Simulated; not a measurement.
# Pb3Se2S (Se on 67 % of the S sites, one arrangement): spectral function in the small cell's zone

Wanted: the spectral function A(k,E) of Pb3Se2S (Se on 67 % of the S sites, one arrangement) along the parent's path. Spin–orbit coupling is left out of the bands unless a step names it.

Method: DFT, PBE, plane-wave PAW, default files, scalar-relativistic.

The structure was built from a prototype and need not be the compound's stable phase.

### 1. The starting structure

The structure is orthorhombic, space group Immm (No. 71). The conventional cell has a = 4.278 Å, b = 6.050 Å, c = 12.834 Å, α = 90.00°, β = 90.00°, γ = 90.00°. Nearest to Pb lie 2 S at 2.97 Å and 4 Se at 3.03 to 3.07 Å. Pb has 2 S at 3.03 Å and 4 Se at 3.04 Å nearest. Nearest to Se lie 6 Pb at 3.03 to 3.07 Å. Nearest to S lie 6 Pb at 2.97 to 3.03 Å. It derives from PbS. How the cell was made: substitutional alloy; site: S; solute: Se; fraction 0.6667; sites picked by the rule 'random', which a small cell need not show; lattice typed at the start. Farther neighbours and most contacts between anions are not listed.

As a file:

```cif
data_structure
_symmetry_space_group_name_H-M 'P 1'
_symmetry_Int_Tables_number 1
_cell_length_a 7.4099
_cell_length_b 7.4099
_cell_length_c 7.4099
_cell_angle_alpha 80.406
_cell_angle_beta 109.471
_cell_angle_gamma 120.000
_cell_volume 332.19
loop_
_atom_site_label
_atom_site_type_symbol
_atom_site_fract_x
_atom_site_fract_y
_atom_site_fract_z
_atom_site_occupancy
Pb1 Pb 0.67317 0.34634 0.00000 1
Pb2 Pb 0.49350 0.98700 0.50000 1
Pb3 Pb 0.83333 0.66667 0.50000 1
Pb4 Pb 0.99350 0.98700 0.00000 1
Pb5 Pb 0.33333 0.66667 0.00000 1
Pb6 Pb 0.17317 0.34634 0.50000 1
Se7 Se 0.75207 0.00415 0.25000 1
S8 S 0.58333 0.66667 0.75000 1
Se9 Se 0.91459 0.32919 0.75000 1
S10 S 0.08333 0.66667 0.25000 1
Se11 Se 0.41459 0.32919 0.25000 1
Se12 Se 0.25207 0.00415 0.75000 1
```

### 2. Unfolding onto the small cell

The supercell folds the bands of 6 small cells together. Projecting each state on the small cell's wave vectors undoes that and gives the initial-state part of what angle-resolved photoemission maps, without matrix elements.

The input, input.yaml:

```yaml
crystal:
  lattice:
    - [3.0250625, -3.0250625, -6.050125]
    - [3.0250625, 6.050125, 3.0250625]
    - [3.0250625, -3.0250625, 6.050125]
  atoms:
    - { symbol: Pb, position: [0.6731686445, 0.3463372889, 0.0] }
    - { symbol: Pb, position: [0.4934980222, -0.0130039556, 0.5] }
    - { symbol: Pb, position: [0.8333333333, 0.6666666667, 0.5] }
    - { symbol: Pb, position: [-0.0065019778, -0.0130039556, 0.0] }
    - { symbol: Pb, position: [0.3333333333, 0.6666666667, 0.0] }
    - { symbol: Pb, position: [0.1731686445, 0.3463372889, 0.5] }
    - { symbol: Se, position: [0.752072676, 0.0041453521, 0.25] }
    - { symbol: S, position: [0.5833333333, 0.6666666667, 0.75] }
    - { symbol: Se, position: [0.9145939906, 0.3291879813, 0.75] }
    - { symbol: S, position: [0.0833333333, 0.6666666667, 0.25] }
    - { symbol: Se, position: [0.4145939906, 0.3291879813, 0.25] }
    - { symbol: Se, position: [0.252072676, 0.0041453521, 0.75] }
kpoints:
  mp_grid: { grid: [4, 4, 4] }
scf:
  occupations: { method: fermi_dirac, width: 0.02 }
  n_extra_bands: 17
hamiltonian:
  xc: pbe
  pseudopotentials: { kind: paw }
output:
  forces: true
  stress: true
  efg: { contact_densities: true }
  dos:
    projected: true
    de: 0.05
    e_range: [-30, 12]
    method: { smearing: { sigma: 0.1, scheme: gaussian } }
  eigenstates:
    kpoints:
      - [0.0, 0.0, 0.0]
      - [-0.05, 0.1, -0.05]
      - [-0.1, 0.2, -0.1]
      - [-0.15, 0.3, -0.15]
      - [-0.2, 0.4, -0.2]
      - [-0.25, 0.5, -0.25]
      # [... 33 more points ...]
      - [-0.375, 0.125, -0.375]
      - [-0.4375, 0.0625, -0.4375]
    e_range: [-7.0, 6.0]
    unfold: { supercell_matrix: [[-2, 0, 1], [1, 0, 1], [0, 2, -1]] }
```

On the command line:

```bash
> dft run input.yaml --threads 8 --pin off --max-ram 12288MiB --backend cpu --events-out ev --progress --plain --runs-dir out
```

Numbers of over 12 decimals in the logs are rounded to 6 here.

Output:

```text
scf.n_extra_bands = 17 over 80 filled bands (N_el = 160.0): the run solves 97 bands
Pb: output.efg is read without spin–orbit coupling, which moves field gradients at and beside such atoms by some per cent and up to a factor of two; PAW files take it under magnetization.noncollinear and magnetization.spin_orbit
Engine: dft, x86_64-unknown-linux-gnu
Pseudopotentials: kind: paw
Pseudopotential: Pb, paw, valence charge 14, recommended cutoff 420 eV (normal), Pb.paw
Pseudopotential: Se, paw, valence charge 16, recommended cutoff 420 eV (normal), Se.paw
Pseudopotential: S, paw, valence charge 6, recommended cutoff 420 eV (normal), S.paw
Functional definition: PBE
  parameter kappa = 0.804
  parameter beta = 0.066725
  exchange = pbe_x(kappa = kappa, mu = beta*pi^2/3)
  correlation = pbe_c(beta = beta)
Crystal: 12 atoms, lattice volume = 332.188 Å³
Basis set: ecut = 420 eV, 6449 PW (Γ), exchange–correlation on 100×100×100 points (8 copies of the dense FFT grid, shifted against one another)
Bands: 97, of which v1, the nominal top of the filled ones, is band 80 counted from 1 (79 counted from 0)
Symmetry: 8 space group operations
Space group: Immm (ITA 71), of the structure as read, at distance tolerance 6.9e-5 Å
k-points: 24 of 64
Non-local potential: Pb, projectors of the file, l = 0: 2, l = 1: 2, l = 2: 2, l = 3: 2
Non-local potential: Se, projectors of the file, l = 0: 2, l = 1: 2, l = 2: 3, l = 3: 1
Non-local potential: S, projectors of the file, l = 0: 2, l = 1: 2, l = 2: 2
PAW form: soft (Blöchl's): semilocal exchange-correlation on the pseudo side does not see the compensation charge
PAW one-centre angular grid: Pb, 590 points (default); XC on 64 Gauss nodes
PAW one-centre angular grid: Se, 590 points (default); XC on 64 Gauss nodes
PAW one-centre angular grid: S, 110 points (default); XC on 64 Gauss nodes
Initial density: superposition of atomic densities (neutral atoms: chi_scale 0, normalization atom), corrected by the library's trained network
Initial wavefunctions: pseudopotential atomic-orbital guess
Functional: x = pbe(κ = 0.804, μ = 0.219515), c = pbe(β = 0.066725)
SCF iter   1: F=—  HF=-95125.432245 eV  |F-HF|=—  |Δ(HF+E_count)|=         —  Δρ=7.16e-4  dr2=2.15e-3  ethr=1.77e-3  ⟨swp⟩=6.1  Hψ=8828  notcnv=0  defer=29
preconditioner: auto → Resta (q_TF=auto, 2.416 Å⁻¹)  ε∞=3.4  [insulator: Δε(μ)=0.281 eV  Ē_g=14.429 eV  σ=0.020 eV  W_gap=1.00  n_scr=76 (ndim 8)  ℏωp=22.3 eV  f_vac=0.012  D(μ)=0.01/eV (n_scr^D=0)  ε∞_Penn≈3.4]
SCF iter   2: F=—  HF=-95125.425702 eV  |F-HF|=—  |Δ(HF+E_count)|=   6.54e-3  Δρ=4.43e-4  dr2=4.89e-4  ethr=1.34e-6  ⟨swp⟩=2.7  Hψ=4838  notcnv=0  defer=238
SCF iter   3: F=—  HF=-95125.425915 eV  |F-HF|=—  |Δ(HF+E_count)|=   2.13e-4  Δρ=1.97e-4  dr2=1.08e-4  ethr=3.05e-7  ⟨swp⟩=2.0  Hψ=3996  notcnv=0  defer=238
SCF iter   4: F=—  HF=-95125.426010 eV  |F-HF|=—  |Δ(HF+E_count)|=   9.50e-5  Δρ=5.19e-5  dr2=1.40e-5  ethr=6.78e-8  ⟨swp⟩=2.0  Hψ=2799  notcnv=0  defer=238
SCF iter   5: F=—  HF=-95125.425935 eV  |F-HF|=—  |Δ(HF+E_count)|=   7.50e-5  Δρ=2.21e-5  dr2=2.26e-6  ethr=8.77e-9  ⟨swp⟩=2.5  Hψ=3951  notcnv=0  defer=238
SCF iter   6: F=—  HF=-95125.425937 eV  |F-HF|=—  |Δ(HF+E_count)|=   2.13e-6  Δρ=5.75e-6  dr2=1.07e-7  ethr=1.41e-9  ⟨swp⟩=2.0  Hψ=4002  notcnv=0  defer=238
SCF iter   7: F=-95125.425937 eV  HF=-95125.425937 eV  |F-HF|=5.95e-9  |Δ(HF+E_count)|=   2.08e-7  Δρ=1.17e-6  dr2=6.40e-9  ethr=6.25e-11  ⟨swp⟩=10.8  Hψ=11271  notcnv=0
SCF 1 converged in 7 iterations: F = -95125.425937 eV  dr2 = 6.40e-9
  greatest PAW one-centre occupation: 1.000 electrons in one spin orbital (limit 2), on the Se atom at site 11 (counted from 0), in its partial waves of l = 2
NSCF: frozen V_eff on 41 k-points
SCF converged after 7 iterations
Free energy (F): -95125.425937 eV
Harris-Foulkes:  -95125.425937 eV  (|F-HF|=5.95e-9)
Internal energy: -95125.425903 eV  (E = F + TS)
E sigma→0 (E₀):  -95125.425920 eV
Entropy (-TS):   -0.000034 eV (-0.003 meV/atom)
Fermi energy:    9.079287 eV
--- Per-component energies (eV) ---
  E_band       = -1806.733613
  E_kinetic    = 2413.385687
  E_local      = -17037.224480  (includes V_loc(G=0)·N_el)
  E_nonlocal   = -226.881332
  E_hartree    = 7765.027795
  E_xc         = -1941.049710
  E_vxc        = -1368.035046  (∫ρ·V_xc dr)
  E_paw        = -71265.141984  (= ΣΔE_a)
  E_vpaw       = -1118.032300  (= ΣTr[D̂ρ^β])
  E_aug_tail   = -0.001824  (compensation charges beyond the density's cutoff)
  E_ewald      = -14833.540055
  E_smearing   = -0.000034  (= −TS)
  E_closure    = -0.000000  (closes the sum)
  Σ components = -95125.425937   (vs F -95125.425937, Δ=0.00e0)
--- Forces (eV/Å), atoms counted from 1 ---
  atom   1  Pb    -0.00332550    -0.00332550     0.00000000
  atom   2  Pb     0.00332550     0.00332550     0.00000000
  atom   3  Pb    -0.00000000     0.00000000    -0.00000000
  atom   4  Pb     0.00332550     0.00332550     0.00000000
  atom   5  Pb     0.00000000     0.00000000     0.00000000
  atom   6  Pb    -0.00332550    -0.00332550     0.00000000
  atom   7  Se     0.00362349     0.00362349    -0.00000000
  atom   8  S      0.00000000    -0.00000000     0.00000000
  atom   9  Se    -0.00362349    -0.00362349     0.00000000
  atom  10  S      0.00000000    -0.00000000     0.00000000
  atom  11  Se    -0.00362349    -0.00362349     0.00000000
  atom  12  Se     0.00362349     0.00362349    -0.00000000
  max |Σ_I F_I| component: 8.67e-19 eV/Å
--- Stress (GPa, compression-positive) ---
        2.604888       0.016501       0.002247
        0.016501       2.604888      -0.002247
        0.002247      -0.002247       2.775748
  P = ⅓ Tr σ = 2.6618 GPa (26.618 kbar)
--- PAW observables at the nuclei: V_zz in 10²¹ V/m², potentials from the cell's mean, atoms counted from 1 ---
  atom   1  Pb V_zz =    -5.382450   η = 0.0064   by run symmetry: allowed
            electrostatic potential = -17478.429805 V   contact ρ = 16532713.310996 e/Å³
  atom   2  Pb V_zz =    -5.382450   η = 0.0064   by run symmetry: allowed
            electrostatic potential = -17478.429805 V   contact ρ = 16532713.310996 e/Å³
  atom   3  Pb V_zz =   +10.507890   η = 0.0058   by run symmetry: allowed
            electrostatic potential = -17478.367002 V   contact ρ = 16532714.552585 e/Å³
  atom   4  Pb V_zz =    -5.382450   η = 0.0064   by run symmetry: allowed
            electrostatic potential = -17478.429805 V   contact ρ = 16532713.310996 e/Å³
  atom   5  Pb V_zz =   +10.507890   η = 0.0058   by run symmetry: allowed
            electrostatic potential = -17478.367002 V   contact ρ = 16532714.552585 e/Å³
  atom   6  Pb V_zz =    -5.382450   η = 0.0064   by run symmetry: allowed
            electrostatic potential = -17478.429805 V   contact ρ = 16532713.310996 e/Å³
  atom   7  Se V_zz =    -0.883285   η = 0.4341   by run symmetry: allowed
            electrostatic potential = -4712.905172 V   contact ρ = 262884.822079 e/Å³
  atom   8  S  V_zz =    +0.855085   η = 0.4001   by run symmetry: allowed
            electrostatic potential = -1636.853068 V   contact ρ = 19770.278606 e/Å³
  atom   9  Se V_zz =    -0.883285   η = 0.4341   by run symmetry: allowed
            electrostatic potential = -4712.905172 V   contact ρ = 262884.822079 e/Å³
  atom  10  S  V_zz =    +0.855085   η = 0.4001   by run symmetry: allowed
            electrostatic potential = -1636.853068 V   contact ρ = 19770.278606 e/Å³
  atom  11  Se V_zz =    -0.883285   η = 0.4341   by run symmetry: allowed
            electrostatic potential = -4712.905172 V   contact ρ = 262884.822079 e/Å³
  atom  12  Se V_zz =    -0.883285   η = 0.4341   by run symmetry: allowed
            electrostatic potential = -4712.905172 V   contact ρ = 262884.822079 e/Å³
--- Band table (eV; the first three rows and the last of 24) ---
  k-point 0: bands = [... 76 lower, 7.3323, 7.9304, 8.1539, 8.9427, 9.2226, 10.5803, 10.6785, 10.7078, ... 13 higher]
  k-point 1: bands = [... 76 lower, 7.3487, 7.9036, 7.9549, 8.4226, 9.9439, 10.7047, 10.7856, 11.0372, ... 13 higher]
  k-point 2: bands = [... 76 lower, 7.6309, 7.6309, 7.8630, 7.8630, 10.9209, 10.9209, 11.1397, 11.1397, ... 13 higher]
  k-point 23: bands = [... 76 lower, 7.4335, 8.3553, 8.4217, 8.4229, 9.9267, 10.0656, 10.1925, 11.0696, ... 13 higher]
```

Run time: 14 s. Hardware: 8 threads of AMD EPYC 7B13 (Zen 3), shared host; peak memory 2.2 GiB.

Numbers from this step:

| Item | Value |
| --- | --- |
| free energy | -95125.4259 eV |
| Fermi energy | 9.079 eV |
| symmetry operations | 8 |
| pressure | 2.662 GPa |
| gap on the k-mesh | 0.2763 eV |
| zero of energy | valence-band maximum |
| share of occupied states in no projected shell | 0.0026 of the occupied states in the window |

A(k,E), total over k along the path and E. Zero: valence-band maximum.

Ten even steps from '0' (0.00 eV⁻¹) to '9' (4.16 eV⁻¹), each cell a mean:
```
121143001230233321510000131120
000012333211000220250000110033
020020000132000200033000300000
000000000003102200014101200200
002200000001332000013614002100
000000000000201000002272132000
000000000000031000000200300000
000000000000000000000122000000
000000000000000000000041000000
000000000000031000000222000000
002100000000212000003101333100
021100000001122310042241000200
951200000003312489976535000000
246320000242101332210001200020
000482103541013000000000310011
000026775100020000000000220026
000001000001300000000000041220
000002000013000000000000006300
000000323320000000000000000232
000000010000000000000000000001
000000000000000000000000000000
330000000000000033200000000000
```
Columns: k along the path (Å⁻¹) from 0 to 4.66 (not evenly spaced); rows upwards: E (eV) from -6.56 to 4.36.

Peaks of A(k,E) at the labelled points: for each region the eleven nearest the zero at most, each over 6 % of that point's highest, and the highest may be left out; weight and spread sum the levels within three half widths or 0.3 eV, so near peaks share levels. Peaks of the spectral function:

| point | weight on | E (eV) | A (1/eV) | weight near the peak | rms spread of levels (eV) |
| --- | --- | --- | --- | --- | --- |
| Γ | total | -6.22 | 3.874 | 0.977 | 0 |
| Γ | total | -2 | 9.097 | 2.894 | 0.048 |
| X | total | -5.1 | 3.946 | 0.987 | 0 |
| X | total | -3.36 | 7.365 | 1.997 | 0.061 |
| X | total | 3.66 | 3.775 | 0.978 | 0.037 |
| U | total | -4.7 | 3.903 | 0.994 | 0.032 |
| U | total | -2.82 | 3.797 | 0.997 | 0.03 |
| U | total | -2.48 | 3.886 | 0.98 | 0.063 |
| U | total | 2.74 | 0.331 | 0.079 | 0.098 |
| U | total | 3.32 | 3.358 | 0.826 | 0 |
| U | total | 3.8 | 1.269 | 1.066 | 0.125 |
| U | total | 4.1 | 3.34 | 0.825 | 0 |
| K | total | -4.7 | 3.922 | 0.992 | 0 |
| K | total | -2.88 | 3.815 | 0.923 | - |
| K | total | -2.46 | 4.054 | 0.98 | 0 |
| K | total | 3.36 | 3.934 | 0.974 | 0 |
| K | total | 4.04 | 3.959 | 0.974 | 0 |
| K | total | 4.4 | 0.978 | 0.206 | 0.029 |
| L | total | -1.7 | 3.602 | 1.607 | 0.075 |
| L | total | -1.56 | 4.565 | 1.949 | 0.116 |
| L | total | 0 | 4.136 | 1.942 | 0.144 |
| L | total | 0.28 | 4.195 | 1.942 | 0.144 |
| L | total | 1.76 | 7.77 | 2 | 0.037 |
| W | total | -4.34 | 7.279 | 1.984 | 0.037 |
| W | total | -0.86 | 3.131 | 0.972 | 0.041 |
| W | total | 1.96 | 3.845 | 0.988 | 0.014 |
| W | total | 4.1 | 0.775 | 0.198 | 0.073 |

Edge weights, by row:

| state (among the solved points) | E (eV) | k1 | k2 | k3 | weight |
| --- | --- | --- | --- | --- | --- |
| valence top | 0 | 0 | 0.5 | 0 | 0.959 |
| valence top | 0 | 0.6667 | 0.1667 | 0.3333 | 0.021 |
| valence top | 0 | 0.3333 | 0.8333 | 0.6667 | 0.021 |
| conduction bottom | 0.276 | 0.5 | 0.5 | 0.5 | 0.976 |
| conduction bottom | 0.276 | 0.8333 | 0.8333 | 0.1667 | 0.012 |
| conduction bottom | 0.276 | 0.1667 | 0.1667 | 0.8333 | 0.012 |

The DOS has structure finer than the step of the table below, so its rows give means over 1 eV, whole bins alone (the curve runs from -18.8 to 4.11 eV). Peaks (eV: height): total -16.9: 263; Se 4p -3.7: 4.35, -2.7: 7.23, -1.9: 6.58, -0.9: 6.97; Pb 6s -8.3: 11.4, -0.9: 2.07; Pb 6p -3.7: 3.97, 1.7: 6.10, 2.4: 8.71, 3.0: 7.18; S 3p -3.7: 2.93, -2.7: 4.84, -1.9: 3.65, -0.9: 2.24.

Table of DOS by E, zero at the valence-band maximum; means over each step; 7 of 8 lines; values in states/eV/cell:

| E (eV) | total | Se 4p | Pb 6s | Pb 6p | S 3p | Se 4s | S 3s |
| --- | --- | --- | --- | --- | --- | --- | --- |
| -18 | 0 | 0 | 0 | 0 | 0 | 0 | 0 |
| -17 | 60.0 | 0.0825 | 0.00356 | 0.0323 | 0.0392 | 0.109 | 0.0505 |
| -16 | 0.00617 | 0 | 0 | 0 | 0 | 0 | 0 |
| -15 | 0 | 0 | 0 | 0 | 0 | 0 | 0 |
| -14 | 0.220 | 0.00120 | 0.0522 | 0.0152 | 4.7e-4 | 0.114 | 0.0371 |
| -13 | 5.44 | 0.0373 | 0.503 | 0.827 | 0.0149 | 3.29 | 0.718 |
| -12 | 6.34 | 0.0104 | 0.152 | 0.733 | 0.00326 | 2.96 | 2.33 |
| -11 | 0 | 0 | 0 | 0 | 0 | 0 | 0 |
| -10 | 0 | 0 | 0 | 0 | 0 | 0 | 0 |
| -9 | 1.50 | 0.245 | 1.09 | 0.0164 | 0.119 | 0.0157 | 0.00978 |
| -8 | 9.10 | 1.04 | 6.85 | 0.119 | 0.490 | 0.361 | 0.218 |
| -7 | 1.36 | 0.101 | 0.925 | 0.00421 | 0.0532 | 0.177 | 0.0999 |
| -6 | 0.0366 | 2.7e-4 | 0.0255 | 0 | 1.5e-4 | 0.00662 | 0.00400 |
| -5 | 1.30 | 0.469 | 0.0242 | 0.558 | 0.235 | 0.00248 | 9.0e-4 |
| -4 | 6.00 | 2.27 | 0.137 | 2.14 | 1.35 | 0.0345 | 0.0149 |
| -3 | 10.4 | 4.45 | 0.226 | 2.70 | 2.81 | 0.0663 | 0.0350 |
| -2 | 10.5 | 5.46 | 0.472 | 1.64 | 2.68 | 0.0647 | 0.0362 |
| -1 | 7.37 | 3.88 | 1.10 | 0.764 | 1.45 | 0.0450 | 0.0244 |
| 0 | 0.575 | 0.231 | 0.0949 | 0.120 | 0.0872 | 0.0193 | 0.0122 |
| 1 | 2.98 | 0.231 | 0.0509 | 2.09 | 0.121 | 0.222 | 0.150 |
| 2 | 7.58 | 0.479 | 0.0934 | 5.99 | 0.299 | 0.290 | 0.147 |
| 3 | 7.16 | 0.889 | 0.0889 | 5.12 | 0.514 | 0.110 | 0.0498 |

Sums over each group's atoms; a table of it gives point samples, which can step over narrow peaks. Table of DOS of the group by E, zero at the valence-band maximum; 7 of 10 lines; values in states/eV:

| E (eV) | Se7: Se 4p | S8: S 3p | Pb1: Pb 6s | Pb1: Pb 6p | Se7: Se 4s | Pb3: Pb 6s | S8: S 3s |
| --- | --- | --- | --- | --- | --- | --- | --- |
| -18 | 0 | 0 | 0 | 0 | 0 | 0 | 0 |
| -17 | 0.204 | 0.0964 | 0.00613 | 0.0555 | 0.316 | 0.00300 | 0.146 |
| -16 | 0 | 0 | 0 | 0 | 0 | 0 | 0 |
| -15 | 0 | 0 | 0 | 0 | 0 | 0 | 0 |
| -14 | 0 | 0 | 1.0e-4 | 0 | 2.7e-4 | 4.9e-5 | 9.4e-5 |
| -13 | 0.0401 | 0.0169 | 0.349 | 0.482 | 2.62 | 0.180 | 0.566 |
| -12 | 0.00505 | 0.00191 | 0.0671 | 0.373 | 1.74 | 0.0497 | 3.07 |
| -11 | 0 | 0 | 0 | 0 | 0 | 0 | 0 |
| -10 | 0 | 0 | 0 | 0 | 0 | 0 | 0 |
| -9 | 0.0561 | 0.0268 | 0.154 | 4.7e-4 | 8.1e-5 | 0.0615 | 6.7e-5 |
| -8 | 0.957 | 0.444 | 4.17 | 0.0725 | 0.327 | 2.38 | 0.206 |
| -7 | 0.0613 | 0.0337 | 0.395 | 7.2e-4 | 0.124 | 0.160 | 0.0724 |
| -6 | 0 | 0 | 0.0135 | 0 | 0.00495 | 0.00538 | 0.00299 |
| -5 | 0.284 | 0.135 | 0.00259 | 0.233 | 4.3e-4 | 0.00110 | 1.3e-4 |
| -4 | 1.52 | 0.898 | 0.0625 | 1.00 | 0.0297 | 0.0323 | 0.0110 |
| -3 | 3.53 | 2.27 | 0.142 | 1.49 | 0.0670 | 0.0705 | 0.0274 |
| -2 | 6.29 | 3.35 | 0.228 | 1.09 | 0.0705 | 0.111 | 0.0370 |
| -1 | 5.29 | 2.00 | 0.943 | 0.727 | 0.0472 | 0.622 | 0.0365 |
| 0 | 0.175 | 0.0738 | 0.0731 | 0.0109 | 0.00272 | 0.0243 | 0.00170 |
| 1 | 0.196 | 0.105 | 0.0433 | 1.34 | 0.223 | 0.0253 | 0.165 |
| 2 | 0.347 | 0.208 | 0.0543 | 3.16 | 0.247 | 0.0270 | 0.121 |
| 3 | 1.01 | 0.682 | 0.0680 | 3.92 | 0.127 | 0.0280 | 0.0599 |
| 4 | 1.83 | 1.13 | 0.0348 | 5.10 | 0.0406 | 0.0233 | 0.0144 |

Simulated valence spectra by photon energy, shown to 13 eV, since a deeper line would dwarf them at some energies; the 100 % can be that line's tail at the edge; this run's widths, added to any smearing of the DOS itself: Gaussian 0.2 eV, Lorentzian 0.1 eV plus 0.08 an eV of depth. Table of intensity by binding energy, zero at the valence-band maximum; values in % of the maximum within 13 eV:

| binding energy (eV) | 21.2 eV | 60 eV | 400 eV | 1486.7 eV | 5950 eV |
| --- | --- | --- | --- | --- | --- |
| -1.0 | 1.52 | 4.59 | 2.50 | 3.42 | 2.87 |
| -0.5 | 2.38 | 5.10 | 3.42 | 4.22 | 3.50 |
| 0.0 | 7.09 | 6.82 | 8.42 | 8.26 | 6.78 |
| 0.5 | 30.7 | 14.1 | 32.1 | 27.5 | 21.8 |
| 1.0 | 79.4 | 30.1 | 81.1 | 65.5 | 50.2 |
| 1.5 | 72.9 | 29.4 | 73.6 | 57.6 | 40.4 |
| 2.0 | 98.7 | 40.4 | 99.9 | 74.1 | 49.5 |
| 2.5 | 94.2 | 39.6 | 93.7 | 70.4 | 50.1 |
| 3.0 | 80.5 | 35.9 | 79.8 | 60.0 | 44.1 |
| 3.5 | 68.9 | 31.6 | 66.2 | 51.9 | 40.4 |
| 4.0 | 42.2 | 22.7 | 40.6 | 33.8 | 27.6 |
| 4.5 | 28.4 | 18.1 | 27.3 | 24.6 | 21.1 |
| 5.0 | 12.9 | 13.6 | 14.1 | 14.7 | 13.1 |
| 5.5 | 5.07 | 11.9 | 7.97 | 10.4 | 9.89 |
| 6.0 | 3.54 | 12.5 | 7.74 | 11.0 | 11.3 |
| 6.5 | 4.12 | 14.3 | 10.8 | 14.9 | 17.0 |
| 7.0 | 6.59 | 17.0 | 17.2 | 22.5 | 27.9 |
| 7.5 | 13.2 | 21.6 | 30.7 | 38.2 | 51.3 |
| 8.0 | 20.7 | 26.0 | 42.5 | 52.1 | 72.3 |
| 8.5 | 18.2 | 26.4 | 36.1 | 45.1 | 60.6 |
| 9.0 | 7.72 | 24.6 | 19.0 | 26.6 | 31.8 |
| 9.5 | 3.19 | 26.0 | 12.9 | 20.6 | 21.5 |
| 10.0 | 1.75 | 29.4 | 12.5 | 21.1 | 20.4 |
| 10.5 | 1.15 | 34.6 | 14.7 | 24.5 | 23.0 |
| 11.0 | 0.825 | 42.1 | 20.3 | 31.6 | 29.6 |
| 11.5 | - | 54.9 | 34.3 | 47.3 | 44.7 |
| 12.0 | - | 76.8 | 64.8 | 80.0 | 77.6 |
| 12.5 | - | 92.9 | 79.3 | 99.9 | 99.9 |

Maxima picked by a test of local sharpness, so broad peaks and shoulders can be missing; peaks within 0.45 eV of a curve's cut are left out. Valence peaks, by row:

| photon energy (eV) | binding energy (eV) | height (% of the maximum within 13 eV) | main shell | its share (%) |
| --- | --- | --- | --- | --- |
| 21.2 | 8.214 | 21.78 | Se 4p | 45.14 |
| 21.2 | 2.714 | 100 | Se 4p | 62.82 |
| 21.2 | 2.014 | 98.92 | Se 4p | 69.57 |
| 21.2 | 0.9135 | 83.66 | Se 4p | 75.07 |
| 60 | 16.86 | 2381 | Pb 5d | 99.96 |
| 60 | 8.264 | 26.97 | Pb 5d | 67.31 |
| 60 | 2.714 | 42.88 | S 3p | 45.93 |
| 60 | 2.014 | 40.47 | S 3p | 45.08 |
| 60 | 0.9135 | 30.64 | S 3p | 38.03 |
| 400 | 16.86 | 480.7 | Pb 5d | 99.34 |
| 400 | 12.41 | 80.05 | Se 4s | 47.01 |
| 400 | 8.164 | 43.44 | Pb 6s | 47.76 |
| 400 | 2.714 | 99.71 | Se 4p | 51.04 |
| 400 | 2.014 | 100 | Se 4p | 55.75 |
| 400 | 0.9135 | 84.78 | Se 4p | 60.02 |
| 1487 | 16.86 | 1231 | Pb 5d | 99.77 |
| 1487 | 12.51 | 100 | Se 4s | 40.46 |
| 1487 | 8.164 | 53.21 | Pb 6s | 55.5 |
| 1487 | 2.664 | 73.7 | Se 4p | 61.41 |
| 1487 | 2.014 | 74.25 | Se 4p | 66.43 |
| 1487 | 0.9135 | 69.16 | Se 4p | 65.08 |
| 5950 | 16.86 | 1031 | Pb 5d | 99.71 |
| 5950 | 12.51 | 100 | Se 4s | 48.56 |
| 5950 | 8.114 | 73.8 | Pb 6s | 75.1 |
| 5950 | 2.714 | 52.45 | Se 4p | 45.67 |
| 5950 | 2.214 | 50.96 | Se 4p | 48.99 |
| 5950 | 0.9135 | 53.32 | Se 4p | 44.91 |

(Continued in part 2 of 2.)

[Logs are printed without paths, hosts, clocks, repeated set-up lines and the standing remarks that a program may print on its own settings, such as how far it seeks lower states.]

[Hosts, paths, dates, database ids (printed as entryN), source tags and the programs' standing remarks are cut or masked in the printed files.]

[Maps of the electrostatic potential energy from the program leave out the sawtooth potential of an applied field or a dipole correction, so their vacuum need not be flat; work functions include it.]
